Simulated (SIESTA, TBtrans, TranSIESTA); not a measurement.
# Transport through 11 atomic layers of CdS(001), S-terminated, between Ag(100) leads (relaxed at zero bias, lead layers held), part 3 of 4

A study of how the conductance of 11 atomic layers of CdS(001), S-terminated, between Ag(100) leads (relaxed at zero bias, lead layers held) changes with the level of theory. The current runs along the third cell vector; the first and last atoms are layers of the leads.

SIESTA 5.4.2, TranSIESTA 5.4.2 and TBtrans 5.4.2; PBE, numerical atomic orbitals (DZP), PseudoDojo norm-conserving files converted to PSML; other levels are named step by step (the session's first sound run).

So far. Step 3 (The electrode): SIESTA lists orbital radii in bohr. The longest on the lead's atoms, 6.90 bohr, is 3.65 Å, so two such orbitals overlap up to 7.30 Å; the nearest atoms of layers two apart are 10.58 Å apart. The projectors of the pseudopotentials let the Hamiltonian reach a little farther than the overlap. Step 4 (The junction at zero bias): The open region is not held to a fixed charge; it ends 0.022 electron over neutrality, which is small.

## 5. T(E) at 0 V

This step: PBE, numerical atomic orbitals (DZP), PseudoDojo norm-conserving files converted to PSML; open system by non-equilibrium Green functions (TBtrans 5.4.2).

T(E) comes from the Green function of the saved Hamiltonian with both leads attached, energy by energy.

Input file TBT.fdf:

```
TS.Voltage 0 eV
%block TBT.k
  12 0 0 0.0
  0 12 0 0.0
  0 0 1 0.0
%endblock TBT.k
%block TBT.Contour.line
  from -0.62 eV to 0.62 eV
  delta 0.04 eV
  method mid-rule
%endblock TBT.Contour.line
TBT.T.Bulk true
TBT.DOS.Gf true
TBT.T.Eig 0
TBT.Elecs.Eta 0.0001 eV
%include DEV.fdf
```

Started as:

```sh
OMP_NUM_THREADS=1 mpirun -n 4 tbtrans TBT.fdf > dzp.tbt0.out
```

The program printed:

```text
[set-up: chosen lines alone; mixer, timer, moment and ruler lines and repeats of a warning are left out throughout]
                           *  WELCOME TO TBtrans  *
reinit: Reading from file TBT.fdf
reinit: System Label: DEV
tbt: Number of transport k-points = 74
tbt: Electronic temperature (reference)             =  300.0000 K
tbt: No applied bias
tbt:           >> Electrodes <<
tbt: >> Left
tbt:   Chemical shift                               =    0.000000 eV
tbt:   Electronic temperature                       =  300.000000 K
tbt:   Electrode self-energy imaginary Eta          =  0.1000E-03 eV
tbt: >> Right
tbt:   Chemical shift                               =    0.000000 eV
tbt:   Electronic temperature                       =  300.000000 K
tbt:   Electrode self-energy imaginary Eta          =  0.1000E-03 eV
ts:              >> TBtrans contour <<
 Left principal cell is perfect!
 Right principal cell is perfect!
Region (21): [A]-device
  [ 9 -- 29 ]
  [ 1 -- 8 ]
  [ 9 -- 14 ]
  [ 30 -- 37 ]
  [ 23 -- 29 ]
Region (5): [TRI] device region
tbt: [memory] sum of electrode and sparse: 11.708 MB
tbt: Estimated file size of DEV.TBT.nc: 5.872 MB
[...]
Currents (ensure entire Fermi function window):
Left -> Right, V [V] / I [A]:  0.00000     V /  0.00000     A
Left -> Right, V [V] / P [W]:  0.00000     V /  0.00000     W
```

Wall time 4 min (4 MPI ranks of Arm Neoverse V1, shared host); peak memory 0.23 GiB.

Numbers from this step:

```
transmission at the Fermi level : 0.001922
open channels of the lead       : 1.840
conductance                     : 0.001958 G₀
conductance per area            : 8.81e11 S/m²
thermopower                     : -22.53 μV/K
```

One spin. Table of transmission by energy, zero at the Fermi level:

energy (eV), transmission and a bar:
```
   -0.600     0.0010 
   -0.560     0.0009 
   -0.520     0.0009 
   -0.480     0.0009 
   -0.440     0.0009 
   -0.400     0.0010 
   -0.360     0.0010 
   -0.320     0.0010 
   -0.280     0.0011 
   -0.240     0.0011 
   -0.200     0.0012 
   -0.160     0.0013 
   -0.120     0.0014 #
   -0.080     0.0015 #
   -0.040     0.0017 #
    0.000     0.0019 #
    0.040     0.0022 #
    0.080     0.0025 ##
    0.120     0.0029 ##
    0.160     0.0034 ###
    0.200     0.0040 ####
    0.240     0.0048 #####
    0.280     0.0058 ######
    0.320     0.0070 #######
    0.360     0.0085 #########
    0.400     0.0102 ###########
    0.440     0.0124 #############
    0.480     0.0149 ################
    0.520     0.0180 ####################
    0.560     0.0218 ########################
    0.600     0.0265 ##############################
```

At the mean Fermi level; k in fractions of b1, b2. Transmission by k, the first 40 of 74 rows:

| k1 | k2 | weight | t |
| --- | --- | --- | --- |
| -0.4167 | 0 | 0.01389 | 4.40e-4 |
| -0.3333 | 0 | 0.01389 | 4.66e-4 |
| -0.25 | 0 | 0.01389 | 4.82e-4 |
| -0.1667 | 0 | 0.01389 | 1.09e-5 |
| -0.08333 | 0 | 0.01389 | 0.02297 |
| 0 | 0 | 0.006944 | 0.1639 |
| 0.5 | 0 | 0.006944 | 4.92e-4 |
| -0.4167 | 0.08333 | 0.01389 | 1.40e-4 |
| -0.3333 | 0.08333 | 0.01389 | 1.39e-4 |
| -0.25 | 0.08333 | 0.01389 | 1.41e-4 |
| -0.1667 | 0.08333 | 0.01389 | 4.26e-5 |
| -0.08333 | 0.08333 | 0.01389 | 0.002525 |
| 0 | 0.08333 | 0.01389 | 0.02285 |
| 0.08333 | 0.08333 | 0.01389 | 0.002525 |
| 0.1667 | 0.08333 | 0.01389 | 4.26e-5 |
| 0.25 | 0.08333 | 0.01389 | 1.41e-4 |
| 0.3333 | 0.08333 | 0.01389 | 1.39e-4 |
| 0.4167 | 0.08333 | 0.01389 | 1.40e-4 |
| 0.5 | 0.08333 | 0.01389 | 1.46e-4 |
| -0.4167 | 0.1667 | 0.01389 | 2.09e-6 |
| -0.3333 | 0.1667 | 0.01389 | 3.19e-6 |
| -0.25 | 0.1667 | 0.01389 | 3.32e-6 |
| -0.1667 | 0.1667 | 0.01389 | 6.72e-6 |
| -0.08333 | 0.1667 | 0.01389 | 4.27e-5 |
| 0 | 0.1667 | 0.01389 | 1.07e-5 |
| 0.08333 | 0.1667 | 0.01389 | 4.27e-5 |
| 0.1667 | 0.1667 | 0.01389 | 6.72e-6 |
| 0.25 | 0.1667 | 0.01389 | 3.32e-6 |
| 0.3333 | 0.1667 | 0.01389 | 3.19e-6 |
| 0.4167 | 0.1667 | 0.01389 | 2.09e-6 |
| 0.5 | 0.1667 | 0.01389 | 1.25e-6 |
| -0.4167 | 0.25 | 0.01389 | 3.45e-7 |
| -0.3333 | 0.25 | 0.01389 | 3.81e-7 |
| -0.25 | 0.25 | 0.01389 | 2.46e-7 |
| -0.1667 | 0.25 | 0.01389 | 3.46e-6 |
| -0.08333 | 0.25 | 0.01389 | 1.56e-4 |
| 0 | 0.25 | 0.01389 | 5.31e-4 |
| 0.08333 | 0.25 | 0.01389 | 1.56e-4 |
| 0.1667 | 0.25 | 0.01389 | 3.46e-6 |
| 0.25 | 0.25 | 0.01389 | 2.46e-7 |

Mulliken DOS an atom, one spin over height of the atomic layer and energy from the Fermi level.

Ten even steps from '_' (0.001 states/eV) to '@' (0.156 states/eV), each cell a mean:
```
##**--::..__________..::--**##%%
##**--::______________::--**####
##**--::______________::--++####
##**--::______________..--**##%%
%%**--..______________..--**##%%
##**--..______________..--**####
##**==..______________..==**####
##**==..______________..==**####
##++==..______________..==++####
##**==..______________..==**%%%%
%%**==..______________..==**%%%%
%%**==..______________..==++%%%%
%%**==..______________..==++%%##
%%**==..______________..==++%%##
##**==..______________..==**%%##
##++==..______________..==**%%%%
%%**==..______________..==**@@@@
##++==..______________..++**@@@@
##++++..______________..++++%%%%
##++++..______________..++++####
##++++..______________..++++##**
**++++....__________....++++##**
```
Columns: height of the atomic layer (Å) from 9.31 to 33.7 (not evenly spaced); rows upwards: energy from the Fermi level (eV) from -0.6 to 0.6.

One spin. Open channels of the lead against energy, zero at the Fermi level:

energy (eV), open channels of the lead and a bar from the least value:
```
   -0.600       1.67 
   -0.560       1.70 ###
   -0.520       1.70 ###
   -0.480       1.76 ########
   -0.440       1.76 ########
   -0.400       1.76 ########
   -0.360       1.81 ##############
   -0.320       1.81 ##############
   -0.280       1.78 ###########
   -0.240       1.78 ###########
   -0.200       1.84 ################
   -0.160       1.84 ################
   -0.120       1.84 ################
   -0.080       1.84 ################
   -0.040       1.84 ################
    0.000       1.84 ################
    0.040       1.84 ################
    0.080       1.84 ################
    0.120       1.78 ###########
    0.160       1.78 ###########
    0.200       1.81 ##############
    0.240       1.87 ###################
    0.280       1.92 ########################
    0.320       1.92 #########################
    0.360       1.98 ##############################
    0.400       1.98 ##############################
    0.440       1.87 ###################
    0.480       1.87 ###################
    0.520       1.92 #########################
    0.560       1.92 #########################
    0.600       1.92 #########################
```

One spin; device region. Density of states, device against energy, zero at the Fermi level; read off at these points:

| energy (eV) | density of states, device (states/eV) |
| --- | --- |
| -0.600 | 1.26 |
| -0.560 | 1.34 |
| -0.520 | 1.29 |
| -0.480 | 1.31 |
| -0.440 | 1.34 |
| -0.400 | 1.41 |
| -0.360 | 1.50 |
| -0.320 | 1.56 |
| -0.280 | 1.43 |
| -0.240 | 1.37 |
| -0.200 | 1.35 |
| -0.160 | 1.36 |
| -0.120 | 1.36 |
| -0.080 | 1.37 |
| -0.040 | 1.38 |
| 0.000 | 1.39 |
| 0.040 | 1.40 |
| 0.080 | 1.39 |
| 0.120 | 1.30 |
| 0.160 | 1.29 |
| 0.200 | 1.29 |
| 0.240 | 1.31 |
| 0.280 | 1.32 |
| 0.320 | 1.36 |
| 0.360 | 1.41 |
| 0.400 | 1.48 |
| 0.440 | 1.30 |
| 0.480 | 1.31 |
| 0.520 | 1.35 |
| 0.560 | 1.38 |
| 0.600 | 1.41 |

The conductance is 0.00196 G0. The thermopower is negative, since T(E) rises through the Fermi level. A single transverse k-point gives 59 % of T at the Fermi level, so the value hangs on the mesh. By hand: With G0 = 2e²/h = 77.48 µS, G = 0.00196 × 77.48 µS = 0.152 µS, a resistance of 6.59 MΩ a cell. Mott's formula S = −(π²k²T/3e) d ln T/dE has the factor 7.33 µV/K × eV at 300 K; T(−0.05 eV) = 0.001673 and T(+0.05 eV) = 0.002256 give a slope of 2.99 per eV and S ≈ -21.9 µV/K, against -22.5 from the full integral. Per area that is a resistance of 1.14 Ω µm². The largest transmission lies at normal incidence, 0.16.

## 6. The junction at zero bias, case periodic cell

This step: PBE, numerical atomic orbitals (DZP), PseudoDojo norm-conserving files converted to PSML; periodic run of the junction (SIESTA 5.4.2).

Changed here: periodic cell. A periodic run needs no contour and no self-energies in its cycle; at zero bias it agrees with the open one where the leads screen well.

Input file DEV.fdf:

```
SystemLabel DEV
NumberOfAtoms 37
NumberOfSpecies 3
%block ChemicalSpeciesLabel
  1 47 Ag
  2 16 S
  3 48 Cd
%endblock ChemicalSpeciesLabel
LatticeConstant 1.0 Ang
%block LatticeVectors
  4.150000 0.000000 0.000000
  0.000000 4.150000 0.000000
  0.000000 0.000000 42.976228
%endblock LatticeVectors
AtomicCoordinatesFormat Ang
%block AtomicCoordinatesAndAtomicSpecies
  0.000000 0.000000 1.037500 1
  2.075000 2.075000 1.037500 1
  2.075000 0.000000 3.112500 1
  0.000000 2.075000 3.112500 1
  0.000000 0.000000 5.187500 1
  2.075000 2.075000 5.187500 1
  2.075000 0.000000 7.262500 1
  0.000000 2.075000 7.262500 1
  -0.000000 -0.000000 9.308546 1
  2.075000 2.075000 9.306970 1
  2.075000 0.000000 11.267102 1
  -0.000000 2.075000 11.468814 1
  0.000000 -0.000000 13.062353 2
  2.075000 0.000000 14.577124 3
  2.075000 2.075000 16.032062 2
  0.000000 2.075000 17.502132 3
  0.000000 0.000000 18.971007 2
  2.075000 0.000000 20.450080 3
  2.075000 2.075000 21.928710 2
  0.000000 2.075000 23.398543 3
  -0.000000 -0.000000 24.870091 2
  2.075000 -0.000000 26.326026 3
  2.075000 2.075000 27.841799 2
  2.075000 -0.000000 29.639188 1
  0.000000 2.075000 29.438311 1
  -0.000000 -0.000000 31.605052 1
  2.075000 2.075000 31.604108 1
  2.075000 0.000000 33.671022 1
  -0.000000 2.075000 33.672633 1
  0.000000 0.000000 35.713728 1
  2.075000 2.075000 35.713728 1
  2.075000 0.000000 37.788728 1
  0.000000 2.075000 37.788728 1
  0.000000 0.000000 39.863728 1
  2.075000 2.075000 39.863728 1
  2.075000 0.000000 41.938728 1
  0.000000 2.075000 41.938728 1
%endblock AtomicCoordinatesAndAtomicSpecies
XC.Functional GGA
XC.Authors PBE
PAO.BasisSize DZP
PAO.EnergyShift 0.01 Ry
PAO.SplitNorm 0.15
Mesh.Cutoff 300 Ry
ElectronicTemperature 300 K
Spin non-polarized
MaxSCFIterations 200
SCF.MustConverge true
SCF.DM.Tolerance 0.0001
SCF.H.Tolerance 0.001 eV
SCF.Mixer.Method Pulay
SCF.Mixer.Weight 0.05
SCF.Mixer.History 10
WriteMullikenPop 1
%block kgrid.MonkhorstPack
  6 0 0 0.0
  0 6 0 0.0
  0 0 2 0.0
%endblock kgrid.MonkhorstPack
%block TS.Elecs
  Left
  Right
%endblock TS.Elecs
%block TS.Elec.Left
  HS ELEC.TSHS
  DM-init bulk
  chemical-potential Left
  semi-inf-direction -A3
  electrode-position 1
  bulk true
  Eta 0.0001 eV
  Out-of-core true
  tbt.Out-of-core false
%endblock TS.Elec.Left
%block TS.Elec.Right
  HS ELEC.TSHS
  DM-init bulk
  chemical-potential Right
  semi-inf-direction +A3
  electrode-position end -1
  bulk true
  Eta 0.0001 eV
  Out-of-core true
  tbt.Out-of-core false
%endblock TS.Elec.Right
%block TS.ChemPots
  Left
  Right
%endblock TS.ChemPots
%block TS.ChemPot.Left
  mu V/2
  contour.eq
    begin
      C-Left
      T-Left
    end
%endblock TS.ChemPot.Left
%block TS.Contour.C-Left
  part circle
  from -130.0 eV + V/2 to -10 kT + V/2
  points 40
  method g-legendre
%endblock TS.Contour.C-Left
%block TS.Contour.T-Left
  part tail
  from prev to inf
  points 10
  method g-fermi
%endblock TS.Contour.T-Left
%block TS.ChemPot.Right
  mu -V/2
  contour.eq
    begin
      C-Right
      T-Right
    end
%endblock TS.ChemPot.Right
%block TS.Contour.C-Right
  part circle
  from -130.0 eV - V/2 to -10 kT - V/2
  points 40
  method g-legendre
%endblock TS.Contour.C-Right
%block TS.Contour.T-Right
  part tail
  from prev to inf
  points 10
  method g-fermi
%endblock TS.Contour.T-Right
TS.Elecs.Neglect.Principal true
TS.Contours.Eq.Pole 2.5 eV
%block TS.Contours.nEq
  neq
%endblock TS.Contours.nEq
%block TS.Contour.nEq.neq
  part line
  from -|V|/2 - 5 kT to |V|/2 + 5 kT
  delta 0.02 eV
  method mid-rule
%endblock TS.Contour.nEq.neq
Diag.ParallelOverK true
SaveElectrostaticPotential true
DM.UseSaveDM true
SolutionMethod diagon
TS.HS.Save true
```

Started as:

```sh
OMP_NUM_THREADS=1 mpirun -n 4 siesta DEV.fdf > periodic.scf0.out
```

The program printed:

```text
[...]
initatomlists: Number of atoms, orbitals, and projectors:     37   667   666
siesta: k-grid: Number of k-points = 46
Attempting to read DM from file... Failed...
InitMesh: MESH = 48 x 48 x 450 = 1036800
[...]
iscf     Eharris(eV)        E_KS(eV)     FreeEng(eV)     dDmax    Ef(eV) dHmax(eV)
[...]
scf:   23  -135298.840564  -135298.840564  -135298.863125  0.000183 -2.504566  0.002207
   scf:   24  -135298.840565  -135298.840564  -135298.863126  0.000017 -2.504560  0.001744
   scf:   25  -135298.840567  -135298.840566  -135298.863126  0.000042 -2.504520  0.001032
   scf:   26  -135298.840567  -135298.840566  -135298.863127  0.000026 -2.504507  0.000853
[...]
SCF Convergence by DM+H criterion
max |DM_out - DM_in|         :     0.0000257946
max |H_out - H_in|      (eV) :     0.0008532913
SCF cycle converged after 26 iterations
siesta:         Total = -135298.840566
siesta:         Fermi =      -2.504507
Job completed
```

Wall time 7.9 min (4 MPI ranks); peak memory 1.4 GiB.

Counted from each run's Fermi level, the end layer's on-site energies lie 0.021 eV from those of the bulk electrode, a small step on average.

## 7. Transmission at zero bias, case periodic cell

This step: PBE, numerical atomic orbitals (DZP), PseudoDojo norm-conserving files converted to PSML; Hamiltonian of the periodic cell between leads' self-energies (TBtrans 5.4.2).

TBT.fdf: that of step 5 with these lines changed.

```diff
@@ -1,2 +1,3 @@
 TS.Voltage 0 eV
+TBT.HS DEV.TSHS
 %block TBT.k
```

Started as:

```sh
OMP_NUM_THREADS=1 mpirun -n 4 tbtrans TBT.fdf > periodic.tbt0.out
```

The program printed:

```text
[set-up: chosen lines alone; mixer, timer, moment and ruler lines and repeats of a warning are left out throughout]
                           *  WELCOME TO TBtrans  *
reinit: Reading from file TBT.fdf
reinit: System Label: DEV
tbt: Number of transport k-points = 74
tbt: Electronic temperature (reference)             =  300.0000 K
tbt: No applied bias
tbt:           >> Electrodes <<
tbt: >> Left
tbt:   Chemical shift                               =    0.000000 eV
tbt:   Electronic temperature                       =  300.000000 K
[...]
tbt:   Electronic temperature                       =  300.000000 K
tbt:   Electrode self-energy imaginary Eta          =  0.1000E-03 eV
ts:              >> TBtrans contour <<
 Left principal cell is perfect!
 Right principal cell is perfect!
Region (21): [A]-device
  [ 9 -- 29 ]
  [ 1 -- 8 ]
  [ 9 -- 14 ]
  [ 30 -- 37 ]
  [ 23 -- 29 ]
Region (5): [TRI] device region
tbt: [memory] sum of electrode and sparse: 11.708 MB
tbt: Estimated file size of DEV.TBT.nc: 5.872 MB
[...]
Currents (ensure entire Fermi function window):
Left -> Right, V [V] / I [A]:  0.00000     V /  0.00000     A
Left -> Right, V [V] / P [W]:  0.00000     V /  0.00000     W
```

It took 3.9 min on 4 MPI ranks; peak memory 0.23 GiB.

One spin. Table of transmission by energy, zero at the Fermi level:

| energy (eV) | transmission |
| --- | --- |
| -0.600 | 0.00106 |
| -0.560 | 0.00102 |
| -0.480 | 9.6e-4 |
| -0.440 | 9.5e-4 |
| -0.360 | 9.5e-4 |
| -0.320 | 9.6e-4 |
| -0.240 | 0.00102 |
| -0.200 | 0.00106 |
| -0.160 | 0.00111 |
| -0.080 | 0.00126 |
| -0.040 | 0.00136 |
| 0.000 | 0.00149 |
| 0.040 | 0.00165 |
| 0.080 | 0.00184 |
| 0.160 | 0.00238 |
| 0.200 | 0.00276 |
| 0.240 | 0.00324 |
| 0.320 | 0.00462 |
| 0.360 | 0.00560 |
| 0.440 | 0.00838 |
| 0.480 | 0.0102 |
| 0.560 | 0.0150 |
| 0.600 | 0.0182 |

The conductance is 0.00151 G0, 23 % under that of the case PBE, DZP. The thermopower is negative, since T(E) rises through the Fermi level. A single transverse k-point gives 58 % of T at the Fermi level, so the value hangs on the mesh. Per area that is a resistance of 1.47 Ω µm².

## 8. The junction at zero bias, case basis SZP, periodic cell

This step: PBE, numerical atomic orbitals (SZP), PseudoDojo norm-conserving files converted to PSML; periodic run of the junction (SIESTA 5.4.2).

Changed here: basis SZP, periodic cell. A smaller basis is cheaper as a rule and a larger one more complete; the conductance shows what that is worth. The electrode was run again at this level first.

DEV.fdf: that of step 6 with these lines changed.

```diff
@@ -56,3 +56,3 @@
 XC.Authors PBE
-PAO.BasisSize DZP
+PAO.BasisSize SZP
 PAO.EnergyShift 0.01 Ry
```

Started as:

```sh
OMP_NUM_THREADS=1 mpirun -n 4 siesta DEV.fdf > szp.scf0.out
```

The program printed:

```text
[...]
initatomlists: Number of atoms, orbitals, and projectors:     37   457   666
siesta: k-grid: Number of k-points = 46
Attempting to read DM from file... Failed...
InitMesh: MESH = 48 x 48 x 450 = 1036800
[...]
iscf     Eharris(eV)        E_KS(eV)     FreeEng(eV)     dDmax    Ef(eV) dHmax(eV)
[...]
scf:   25  -135290.681525  -135290.681523  -135290.701286  0.000304 -2.484958  0.003412
   scf:   26  -135290.681517  -135290.681520  -135290.701287  0.000016 -2.485059  0.002925
   scf:   27  -135290.681498  -135290.681509  -135290.701288  0.000049 -2.485539  0.001408
   scf:   28  -135290.681498  -135290.681503  -135290.701288  0.000018 -2.485694  0.000822
[...]
SCF Convergence by DM+H criterion
max |DM_out - DM_in|         :     0.0000179213
max |H_out - H_in|      (eV) :     0.0008223771
SCF cycle converged after 28 iterations
siesta:         Total = -135290.681503
siesta:         Fermi =      -2.485694
Job completed
```

The job ended after 2.9 min (4 MPI ranks; peak memory 1.2 GiB).

Counted from each run's Fermi level, the end layer's on-site energies lie 0.015 eV from those of the bulk electrode, a small step on average.

## 9. T(E) at 0 V, case basis SZP, periodic cell

This step: PBE, numerical atomic orbitals (SZP), PseudoDojo norm-conserving files converted to PSML; Hamiltonian of the periodic cell between leads' self-energies (TBtrans 5.4.2).

TBT.fdf is that of step 7.

Started as:

```sh
OMP_NUM_THREADS=1 mpirun -n 4 tbtrans TBT.fdf > szp.tbt0.out
```

The program printed:

```text
[set-up: chosen lines alone; mixer, timer, moment and ruler lines and repeats of a warning are left out throughout]
                           *  WELCOME TO TBtrans  *
reinit: Reading from file TBT.fdf
reinit: System Label: DEV
tbt: Number of transport k-points = 74
tbt: Electronic temperature (reference)             =  300.0000 K
tbt: No applied bias
tbt:           >> Electrodes <<
tbt: >> Left
tbt:   Chemical shift                               =    0.000000 eV
tbt:   Electronic temperature                       =  300.000000 K
[...]
tbt:   Electronic temperature                       =  300.000000 K
tbt:   Electrode self-energy imaginary Eta          =  0.1000E-03 eV
ts:              >> TBtrans contour <<
 Left principal cell is perfect!
 Right principal cell is perfect!
Region (21): [A]-device
  [ 9 -- 29 ]
  [ 1 -- 8 ]
  [ 9 -- 14 ]
  [ 30 -- 37 ]
  [ 23 -- 29 ]
Region (5): [TRI] device region
tbt: [memory] sum of electrode and sparse: 7.138 MB
tbt: Estimated file size of DEV.TBT.nc: 4.034 MB
[...]
Currents (ensure entire Fermi function window):
Left -> Right, V [V] / I [A]:  0.00000     V /  0.00000     A
Left -> Right, V [V] / P [W]:  0.00000     V /  0.00000     W
```

Wall time 80 s (4 MPI ranks); peak memory 0.2 GiB.

One spin. The transmission by energy, zero at the Fermi level:

| energy (eV) | transmission |
| --- | --- |
| -0.600 | 6.3e-4 |
| -0.560 | 6.0e-4 |
| -0.520 | 5.8e-4 |
| -0.480 | 5.6e-4 |
| -0.440 | 5.4e-4 |
| -0.400 | 5.3e-4 |
| -0.360 | 5.2e-4 |
| -0.320 | 5.2e-4 |
| -0.280 | 5.2e-4 |
| -0.240 | 5.3e-4 |
| -0.200 | 5.3e-4 |
| -0.160 | 5.5e-4 |
| -0.120 | 5.6e-4 |
| -0.080 | 5.8e-4 |
| -0.040 | 6.1e-4 |
| 0.000 | 6.4e-4 |
| 0.040 | 6.8e-4 |
| 0.080 | 7.3e-4 |
| 0.120 | 7.9e-4 |
| 0.160 | 8.6e-4 |
| 0.200 | 9.5e-4 |
| 0.240 | 0.00106 |
| 0.280 | 0.00119 |
| 0.320 | 0.00135 |
| 0.360 | 0.00156 |
| 0.400 | 0.00181 |
| 0.440 | 0.00213 |
| 0.480 | 0.00255 |
| 0.520 | 0.00308 |
| 0.560 | 0.00378 |
| 0.600 | 0.00468 |

The conductance is 6.5e-4 G0, 0.33 times that of the case PBE, DZP. The thermopower is negative, since T(E) rises through the Fermi level. A single transverse k-point gives 54 % of T at the Fermi level, so the value hangs on the mesh. Per area that is a resistance of 3.43 Ω µm².

(Part 3 of 4 ends here.)

[Logs are printed without paths, hosts, clocks, repeated set-up lines and the standing remarks that a program may print on its own settings, such as how far it seeks lower states.]

[Hosts, paths, dates, database ids (printed as entryN), source tags and the programs' standing remarks are cut or masked in the printed files.]

[The hand estimate by Mott's formula is printed only where it lies within 25 % of the full integral.]
